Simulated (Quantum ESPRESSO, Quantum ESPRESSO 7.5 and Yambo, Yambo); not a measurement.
**Quasiparticle gap of ZrS2 (1T monolayer) in Yambo**

Wanted: ground state, empty states, screening and self-energy for ZrS2 (1T monolayer).

Main program and level: Quantum ESPRESSO 7.5 and Yambo 5.3.0; PBE and many-body steps on it, plane waves.

## (1) Starting point

The cell holds 3 atoms: 1 Zr and 2 S. Cell: a = 3.689 Å, b = 3.689 Å, c = 16.000 Å, α = 90.0°, β = 90.0°, γ = 120.0°. Vacuum lies along c.

The structure was relaxed with PBE. The runs that relaxed it are not among those shown.

## (2) Ground state

This step: Quantum ESPRESSO 7.5; DFT, PBE, plane waves, norm-conserving pseudopotentials.

The ground-state density comes first.

Input file pw.in:

```
&control
  calculation = 'scf'
  prefix = 'x'
  outdir = 'o'
  pseudo_dir = 'pseudo'
/
&system
  ibrav = 0
  nat = 3
  ntyp = 2
  ecutwfc = 58.0
  nbnd = 17
  force_symmorphic = .true.
/
&electrons
  conv_thr = 1e-10
  electron_maxstep = 80
  mixing_beta = 0.5
/
ATOMIC_SPECIES
  Zr 91.224 Zr.upf
  S 32.06 S.upf
CELL_PARAMETERS angstrom
  3.6890878886 -0.0000000002 0.0000000000
  -1.8445439442 3.1948438284 0.0000000000
  0.0000000000 0.0000000000 16.0000000000
ATOMIC_POSITIONS crystal
  Zr 0.0000000000 0.0000000000 0.5000000000
  S 0.3333333333 0.6666666667 0.5903858187
  S 0.6666666667 0.3333333333 0.4096141813
K_POINTS automatic
  9 9 1 0 0 0
```

Run with:

```
$ OMP_NUM_THREADS=1 mpirun -n 8 pw.x -nk 8 -in pw.in > pw.out
```

The program printed:

```text
Program PWSCF v.7.5 starts

     This program is part of the open-source Quantum ESPRESSO suite
     for quantum simulation of materials; please cite
         "P. Giannozzi et al., J. Phys.:Condens. Matter 21 395502 (2009);
         "P. Giannozzi et al., J. Phys.:Condens. Matter 29 465901 (2017);
         "P. Giannozzi et al., J. Chem. Phys. 152 154105 (2020);
     in publications or presentations arising from this work. More details at
     Message from routine setup:
     using ibrav=0 with symmetry is DISCOURAGED, use correct ibrav instead

     G-vector sticks info

     bravais-lattice index     =            0
     lattice parameter (alat)  =       6.9714  a.u.
     unit-cell volume          =    1272.5804 (a.u.)^3
     number of atoms/cell      =            3
     number of atomic types    =            2
     number of electrons       =        24.00
     number of Kohn-Sham states=           17
     kinetic-energy cutoff     =      58.0000  Ry
     charge density cutoff     =     232.0000  Ry
     scf convergence threshold =      1.0E-10
     mixing beta               =       0.5000
     number of iterations used =            8  plain     mixing
     Exchange-correlation= PBE
                           (   1   4   3   4   0   0   0)

     celldm(1)=   6.971366  celldm(2)=   0.000000  celldm(3)=   0.000000
     celldm(4)=   0.000000  celldm(5)=   0.000000  celldm(6)=   0.000000

     crystal axes: (cart. coord. in units of alat)
               a(1) = (   1.000000  -0.000000   0.000000 )
               a(2) = (  -0.500000   0.866025   0.000000 )
               a(3) = (   0.000000   0.000000   4.337115 )

     reciprocal axes: (cart. coord. in units 2 pi/alat)
               b(1) = (  1.000000  0.577350 -0.000000 )
               b(2) = (  0.000000  1.154701 -0.000000 )
               b(3) = ( -0.000000 -0.000000  0.230568 )
     Pseudo is Norm-conserving + core correction, Zval = 12.0
     Generated using ONCVPSP code by D. R. Hamann
     Using radial grid of 1622 points,  6 beta functions with:
     Pseudo is Norm-conserving + core correction, Zval =  6.0
     Generated using ONCVPSP code by D. R. Hamann
     Using radial grid of 1146 points,  6 beta functions with:
     Zr               12.00    91.22400     Zr( 1.00)
     S                 6.00    32.06000     S ( 1.00)

     12 Sym. Ops., with inversion, found

   Cartesian axes

     site n.     atom                  positions (alat units)
         1        Zr     tau(   1) = (   0.0000000   0.0000000   2.1685577  )
         2        S      tau(   2) = (  -0.0000000   0.5773503   2.5605714  )
         3        S      tau(   3) = (   0.5000000   0.2886751   1.7765440  )

     number of k points=    12
                       cart. coord. in units 2pi/alat
        k(    1) = (   0.0000000   0.0000000   0.0000000), wk =   0.0246914
        k(    2) = (   0.0000000   0.1283001   0.0000000), wk =   0.1481481
        k(    3) = (   0.0000000   0.2566001   0.0000000), wk =   0.1481481
        k(    4) = (   0.0000000   0.3849002   0.0000000), wk =   0.1481481
        k(    5) = (   0.0000000   0.5132002   0.0000000), wk =   0.1481481
        k(    6) = (   0.1111111   0.1924501   0.0000000), wk =   0.1481481
        k(    7) = (   0.1111111   0.3207501   0.0000000), wk =   0.2962963
        k(    8) = (   0.1111111   0.4490502   0.0000000), wk =   0.2962963
        k(    9) = (   0.1111111   0.5773503   0.0000000), wk =   0.1481481
        k(   10) = (   0.2222222   0.3849002   0.0000000), wk =   0.1481481
        k(   11) = (   0.2222222   0.5132002   0.0000000), wk =   0.2962963
        k(   12) = (   0.3333333   0.5773503   0.0000000), wk =   0.0493827

     Dense  grid:    75831 G-vectors     FFT dimensions: (  36,  36, 150)

     Initial potential from superposition of free atoms

     starting charge      23.9976, renormalised to      24.0000
     Starting wfcs are   18 randomized atomic wfcs

     per-process dynamical memory:    56.1 Mb

     Self-consistent Calculation

     iteration #  1     ecut=    58.00 Ry     beta= 0.50

     Threshold (ethr) on eigenvalues was too large:
     Diagonalizing with lowered threshold

     total energy              =    -145.67468533 Ry
     estimated scf accuracy    <       0.21268211 Ry

     iteration #  2     ecut=    58.00 Ry     beta= 0.50

     total energy              =    -145.70281387 Ry
     estimated scf accuracy    <       0.10497623 Ry

     iteration #  3     ecut=    58.00 Ry     beta= 0.50

     total energy              =    -145.72941513 Ry
     estimated scf accuracy    <       0.02042816 Ry

     iteration #  4     ecut=    58.00 Ry     beta= 0.50

     total energy              =    -145.73175150 Ry
     estimated scf accuracy    <       0.00117188 Ry

     iteration #  5     ecut=    58.00 Ry     beta= 0.50

     total energy              =    -145.73192759 Ry
     estimated scf accuracy    <       0.00039544 Ry

     iteration #  6     ecut=    58.00 Ry     beta= 0.50

     total energy              =    -145.73197203 Ry
     estimated scf accuracy    <       0.00001292 Ry

     iteration #  7     ecut=    58.00 Ry     beta= 0.50

     total energy              =    -145.73197797 Ry
     estimated scf accuracy    <       0.00000529 Ry

     iteration #  8     ecut=    58.00 Ry     beta= 0.50

     total energy              =    -145.73197857 Ry
     estimated scf accuracy    <       0.00000071 Ry

     iteration #  9     ecut=    58.00 Ry     beta= 0.50

     total energy              =    -145.73197866 Ry
     estimated scf accuracy    <       0.00000003 Ry

     iteration # 10     ecut=    58.00 Ry     beta= 0.50

     total energy              =    -145.73197867 Ry
     estimated scf accuracy    <       0.00000001 Ry

     iteration # 11     ecut=    58.00 Ry     beta= 0.50

     total energy              =    -145.73197867 Ry
     estimated scf accuracy    <          9.1E-10 Ry

     iteration # 12     ecut=    58.00 Ry     beta= 0.50

     total energy              =    -145.73197867 Ry
     estimated scf accuracy    <          1.7E-10 Ry

     iteration # 13     ecut=    58.00 Ry     beta= 0.50

     End of self-consistent calculation

          k = 0.0000 0.0000 0.0000 (  9571 PWs)   bands (ev):

   -50.5215 -28.5738 -28.4286 -28.4286 -13.9531 -12.8096  -5.2544  -4.2192
    -4.2192  -2.3878  -1.6160  -1.6160   0.0733   0.0733   1.0243   3.6152
     3.6152

          k = 0.0000 0.1283 0.0000 (  9567 PWs)   bands (ev):

   -50.5194 -28.5676 -28.4579 -28.4349 -13.8323 -12.8291  -5.1043  -4.4396
    -4.1458  -2.3586  -2.1328  -1.9314   0.1523   0.4648   1.1927   3.0958
     3.5383

          k = 0.0000 0.2566 0.0000 (  9525 PWs)   bands (ev):

   -50.5143 -28.5526 -28.5302 -28.4507 -13.5192 -12.8714  -4.8436  -4.6166
    -3.9956  -3.5613  -2.3757  -1.9720  -0.0086   1.0887   1.5441   2.8633
     3.5043

          k = 0.0000 0.3849 0.0000 (  9500 PWs)   bands (ev):

     [... further k-points ...]

     highest occupied, lowest unoccupied level (ev):    -1.6160   -0.3865

!    total energy              =    -145.73197867 Ry
     estimated scf accuracy    <          3.3E-11 Ry

     The total energy is the sum of the following terms:
     one-electron contribution =    -510.06976993 Ry
     hartree contribution      =     255.80563088 Ry
     xc contribution           =     -32.71043006 Ry
     ewald contribution        =     141.24259045 Ry

     convergence has been achieved in  13 iterations

     XML data file, charge density, pseudopotentials, collected wavefunctions

=------------------------------------------------------------------------------=
   JOB DONE.
=------------------------------------------------------------------------------=
```

The job ended after 9.6 s (8 MPI ranks of Intel Xeon Platinum 8559C (Emerald Rapids), shared host; peak memory 0.78 GiB).

Numbers from this step:

- total energy: -1982.7846 eV
- gap: 1.230 eV
- k of the valence top: 0, 0, 0
- k of the conduction bottom: 0, 0.4444, 0
- least direct gap: 1.689 eV

The gap is indirect, with the least direct gap 0.46 eV higher.

## (3) Bands along the symmetry lines

The cheap functional maps the bands first; the places of the edges decide which points the dearer methods must see.

Input file pw.in:

```
&control
  calculation = 'bands'
  prefix = 'x'
  outdir = 'o'
  pseudo_dir = 'pseudo'
/
&system
  ibrav = 0
  nat = 3
  ntyp = 2
  ecutwfc = 58.0
  nbnd = 18
  force_symmorphic = .true.
/
&electrons
  conv_thr = 1e-9
  electron_maxstep = 80
  diago_full_acc = .true.
  diago_thr_init = 5e-6
/
ATOMIC_SPECIES
  Zr 91.224 Zr.upf
  S 32.06 S.upf
CELL_PARAMETERS angstrom
  3.6890878886 -0.0000000002 0.0000000000
  -1.8445439442 3.1948438284 0.0000000000
  0.0000000000 0.0000000000 16.0000000000
ATOMIC_POSITIONS crystal
  Zr 0.0000000000 0.0000000000 0.5000000000
  S 0.3333333333 0.6666666667 0.5903858187
  S 0.6666666667 0.3333333333 0.4096141813
K_POINTS crystal
  25
  0.00000000 0.00000000 0.00000000 1
  0.06250000 0.00000000 0.00000000 1
  0.12500000 0.00000000 0.00000000 1
  0.18750000 0.00000000 0.00000000 1
  0.25000000 0.00000000 0.00000000 1
  0.31250000 0.00000000 0.00000000 1
  0.37500000 0.00000000 0.00000000 1
  0.43750000 0.00000000 0.00000000 1
  0.50000000 0.00000000 0.00000000 1
  0.47916667 0.04166667 0.00000000 1
  0.45833333 0.08333333 0.00000000 1
  0.43750000 0.12500000 0.00000000 1
  0.41666666 0.16666666 0.00000000 1
  0.39583333 0.20833333 0.00000000 1
  0.37500000 0.25000000 0.00000000 1
  0.35416666 0.29166666 0.00000000 1
  0.33333333 0.33333333 0.00000000 1
  0.29166666 0.29166666 0.00000000 1
  0.25000000 0.25000000 0.00000000 1
  0.20833333 0.20833333 0.00000000 1
  0.16666666 0.16666666 0.00000000 1
  0.12500000 0.12500000 0.00000000 1
  0.08333333 0.08333333 0.00000000 1
  0.04166667 0.04166667 0.00000000 1
  0.00000000 0.00000000 0.00000000 1
```

The program printed:

```text
[banner, memory and clock lines left out]
Program PWSCF v.7.5 starts

     Atomic positions and unit cell read from directory:
     o/x.save/

     Message from routine setup:
     using ibrav=0 with symmetry is DISCOURAGED, use correct ibrav instead

     G-vector sticks info

     bravais-lattice index     =            0
     lattice parameter (alat)  =       6.9714  a.u.
     unit-cell volume          =    1272.5804 (a.u.)^3
     number of atoms/cell      =            3
     number of atomic types    =            2
     number of electrons       =        24.00
     number of Kohn-Sham states=           18
     kinetic-energy cutoff     =      58.0000  Ry
     charge density cutoff     =     232.0000  Ry
     Exchange-correlation= PBE
                           (   1   4   3   4   0   0   0)

     celldm(1)=   6.971366  celldm(2)=   0.000000  celldm(3)=   0.000000
     celldm(4)=   0.000000  celldm(5)=   0.000000  celldm(6)=   0.000000

     crystal axes: (cart. coord. in units of alat)
               a(1) = (   1.000000  -0.000000   0.000000 )
               a(2) = (  -0.500000   0.866025   0.000000 )
               a(3) = (   0.000000   0.000000   4.337115 )

     reciprocal axes: (cart. coord. in units 2 pi/alat)
               b(1) = (  1.000000  0.577350 -0.000000 )
               b(2) = (  0.000000  1.154701 -0.000000 )
               b(3) = ( -0.000000 -0.000000  0.230568 )
     Pseudo is Norm-conserving + core correction, Zval = 12.0
     Generated using ONCVPSP code by D. R. Hamann
     Using radial grid of 1622 points,  6 beta functions with:
     Pseudo is Norm-conserving + core correction, Zval =  6.0
     Generated using ONCVPSP code by D. R. Hamann
     Using radial grid of 1146 points,  6 beta functions with:
     Zr               12.00    91.22400     Zr( 1.00)
     S                 6.00    32.06000     S ( 1.00)

     12 Sym. Ops., with inversion, found

   Cartesian axes

     site n.     atom                  positions (alat units)
         1        Zr     tau(   1) = (   0.0000000   0.0000000   2.1685577  )
         2        S      tau(   2) = (  -0.0000000   0.5773503   2.5605714  )
         3        S      tau(   3) = (   0.5000000   0.2886751   1.7765440  )

     number of k points=    25
                       cart. coord. in units 2pi/alat
        k(    1) = (   0.0000000   0.0000000   0.0000000), wk =   0.0800000
        k(    2) = (   0.0625000   0.0360844   0.0000000), wk =   0.0800000
        k(    3) = (   0.1250000   0.0721688   0.0000000), wk =   0.0800000
[...]
[... 13 further rows ...]
        k(   24) = (   0.0416667   0.0721688   0.0000000), wk =   0.0800000
        k(   25) = (   0.0000000   0.0000000   0.0000000), wk =   0.0800000

     Dense  grid:    75831 G-vectors     FFT dimensions: (  36,  36, 150)

     The potential is recalculated from file :
     o/x.save/charge-density

     Starting wfcs are   18 randomized atomic wfcs

     Band Structure Calculation

     End of band structure calculation

          k = 0.0000 0.0000 0.0000 (  9571 PWs)   bands (ev):

   -50.5215 -28.5739 -28.4287 -28.4287 -13.9532 -12.8096  -5.2544  -4.2192
    -4.2192  -2.3878  -1.6161  -1.6160   0.0732   0.0732   1.0242   3.6151
     3.6151   3.9100

          k = 0.0625 0.0361 0.0000 (  9563 PWs)   bands (ev):

   -50.5209 -28.5719 -28.4382 -28.4307 -13.9141 -12.8160  -5.2057  -4.3025
[...]
3.5857   4.0258

          k = 0.1250 0.0722 0.0000 (  9559 PWs)   bands (ev):

[...]
3.5249   4.3282

[...]
k = 0.0417 0.0722 0.0000 (  9561 PWs)   bands (ev):

[...]
3.5644   4.0662

          k = 0.0000 0.0000 0.0000 (  9571 PWs)   bands (ev):

   -50.5215 -28.5739 -28.4287 -28.4287 -13.9532 -12.8096  -5.2544  -4.2192
    -4.2192  -2.3878  -1.6161  -1.6160   0.0732   0.0732   1.0242   3.6151
     3.6151   3.9100

     XML data file, pseudopotentials, collected wavefunctions
```

Elapsed: 5.5 s, on 8 MPI ranks; peak memory 0.72 GiB.

Numbers from this step:

* gap: 1.208 eV
* k of the valence top: 0, 0, 0
* k of the conduction bottom: 0.5, 0, 0
* least direct gap: 1.689 eV

The gap is 1.208 eV, −0.022 eV from the run before at this level.

The electronic bands at the labelled points (eV, zero at the top of the highest filled band):

```
  point  band 9  band 10  band 11  band 12  band 13  band 14  band 15  band 16
      Γ   -2.60    -0.77     0.00     0.00     1.69     1.69     2.64     5.23
halfway   -2.35    -2.18    -0.84    -0.40     1.54     2.83     3.24     4.57
      M   -2.36    -2.16    -1.10    -0.93     1.21     3.35     3.63     5.58
halfway   -2.14    -2.05    -1.74    -1.17     1.87     3.30     3.35     5.07
      K   -3.03    -1.75    -1.75    -1.50     2.38     3.17     3.17     5.30
halfway   -2.60    -1.91    -1.48    -0.44     2.12     2.39     3.50     4.58
      Γ   -2.60    -0.77     0.00     0.00     1.69     1.69     2.64     5.23
```

## (4) Empty states on the mesh, 6×6×1 mesh, 100 bands

The sums over transitions need many empty states on a uniform mesh; this step solves for them.

Input file pw.in:

```
&control
  calculation = 'nscf'
  prefix = 'x'
  outdir = 'o'
  pseudo_dir = 'pseudo'
/
&system
  ibrav = 0
  nat = 3
  ntyp = 2
  ecutwfc = 58.0
  nbnd = 100
  force_symmorphic = .true.
/
&electrons
  conv_thr = 1e-9
  electron_maxstep = 80
  diago_full_acc = .true.
  diago_thr_init = 5e-6
/
ATOMIC_SPECIES
  Zr 91.224 Zr.upf
  S 32.06 S.upf
CELL_PARAMETERS angstrom
  3.6890878886 -0.0000000002 0.0000000000
  -1.8445439442 3.1948438284 0.0000000000
  0.0000000000 0.0000000000 16.0000000000
ATOMIC_POSITIONS crystal
  Zr 0.0000000000 0.0000000000 0.5000000000
  S 0.3333333333 0.6666666667 0.5903858187
  S 0.6666666667 0.3333333333 0.4096141813
K_POINTS automatic
  6 6 1 0 0 0
```

Run with:

```
$ OMP_NUM_THREADS=1 mpirun -n 8 pw.x -nk 4 -in pw.in > pw.out
```

The program printed:

```text
[banner, memory and clock lines left out]
Program PWSCF v.7.5 starts

     Atomic positions and unit cell read from directory:
     o/x.save/

     Message from routine setup:
     using ibrav=0 with symmetry is DISCOURAGED, use correct ibrav instead

     bravais-lattice index     =            0
     lattice parameter (alat)  =       6.9714  a.u.
     unit-cell volume          =    1272.5804 (a.u.)^3
     number of atoms/cell      =            3
     number of atomic types    =            2
     number of electrons       =        24.00
     number of Kohn-Sham states=          100
     kinetic-energy cutoff     =      58.0000  Ry
     charge density cutoff     =     232.0000  Ry
     Exchange-correlation= PBE
                           (   1   4   3   4   0   0   0)

     celldm(1)=   6.971366  celldm(2)=   0.000000  celldm(3)=   0.000000
     celldm(4)=   0.000000  celldm(5)=   0.000000  celldm(6)=   0.000000

     crystal axes: (cart. coord. in units of alat)
               a(1) = (   1.000000  -0.000000   0.000000 )
               a(2) = (  -0.500000   0.866025   0.000000 )
               a(3) = (   0.000000   0.000000   4.337115 )

     reciprocal axes: (cart. coord. in units 2 pi/alat)
               b(1) = (  1.000000  0.577350 -0.000000 )
               b(2) = (  0.000000  1.154701 -0.000000 )
               b(3) = ( -0.000000 -0.000000  0.230568 )
     Pseudo is Norm-conserving + core correction, Zval = 12.0
     Generated using ONCVPSP code by D. R. Hamann
     Using radial grid of 1622 points,  6 beta functions with:
     Pseudo is Norm-conserving + core correction, Zval =  6.0
     Generated using ONCVPSP code by D. R. Hamann
     Using radial grid of 1146 points,  6 beta functions with:
     Zr               12.00    91.22400     Zr( 1.00)
     S                 6.00    32.06000     S ( 1.00)

     12 Sym. Ops., with inversion, found

   Cartesian axes

     site n.     atom                  positions (alat units)
         1        Zr     tau(   1) = (   0.0000000   0.0000000   2.1685577  )
         2        S      tau(   2) = (  -0.0000000   0.5773503   2.5605714  )
         3        S      tau(   3) = (   0.5000000   0.2886751   1.7765440  )

     number of k points=     7
                       cart. coord. in units 2pi/alat
        k(    1) = (   0.0000000   0.0000000   0.0000000), wk =   0.0555556
        k(    2) = (   0.0000000   0.1924501   0.0000000), wk =   0.3333333
        k(    3) = (   0.0000000   0.3849002   0.0000000), wk =   0.3333333
        k(    4) = (  -0.0000000  -0.5773503   0.0000000), wk =   0.1666667
        k(    5) = (   0.1666667   0.2886751   0.0000000), wk =   0.3333333
        k(    6) = (   0.1666667   0.4811252   0.0000000), wk =   0.6666667
        k(    7) = (   0.3333333   0.5773503   0.0000000), wk =   0.1111111

     Dense  grid:    75831 G-vectors     FFT dimensions: (  36,  36, 150)

     The potential is recalculated from file :
     o/x.save/charge-density

     Starting wfcs are   18 randomized atomic wfcs +   82 random wfcs

     Band Structure Calculation

     End of band structure calculation

          k = 0.0000 0.0000 0.0000 (  9571 PWs)   bands (ev):

   -50.5215 -28.5739 -28.4287 -28.4287 -13.9532 -12.8096  -5.2544  -4.2192
    -4.2192  -2.3878  -1.6161  -1.6161   0.0732   0.0732   1.0242   3.6151
     3.6151   3.9100   4.5315   4.7384   5.1738   6.7995   7.4873   8.2044
[...]
31.5488  31.5676  32.7408  32.7408

          k = 0.0000 0.1925 0.0000 (  9531 PWs)   bands (ev):

[...]
31.7577  32.3043  32.8505  33.1330

          k = 0.0000 0.3849 0.0000 (  9500 PWs)   bands (ev):

[...]
28.6626  28.9626  29.3586  29.4932  29.9395  30.1457  30.4806  30.6140
    30.9128  30.9634  31.2667  31.3435  31.7911  31.8580  32.3495  32.4624
    32.6390  33.0330  33.2978  33.8493

          k =-0.0000-0.5774 0.0000 (  9430 PWs)   bands (ev):

     [... further k-points ...]

     highest occupied, lowest unoccupied level (ev):    -1.6161   -0.4081

     XML data file, pseudopotentials, collected wavefunctions
```

Run time: 11 s. Hardware: 8 MPI ranks; peak memory 0.8 GiB; 84 s of CPU time.

Numbers from this step:

* gap: 1.208 eV
* k of the valence top: 0, 0, 0
* k of the conduction bottom: 0, -0.5, 0
* least direct gap: 1.689 eV
* k points computed: 7
* lowest point of the top converged band, above the valence top: 34.36 eV

On this mesh the gap is 1.208 eV.

(Part 1 of 2 ends here.)

[Paths, hosts, dates, memory and timing lines, banners, echoed tables and standing remarks are left out of the program output.]

[Logs are printed without paths, hosts, clocks, repeated set-up lines and the standing remarks that a program may print on its own settings, such as how far it seeks lower states.]

[Runs of the session that timed out or met a known fault of the program may be left out.]

[Hosts, paths, dates, database ids (printed as entryN), source tags and the programs' standing remarks are cut or masked in the printed files.]
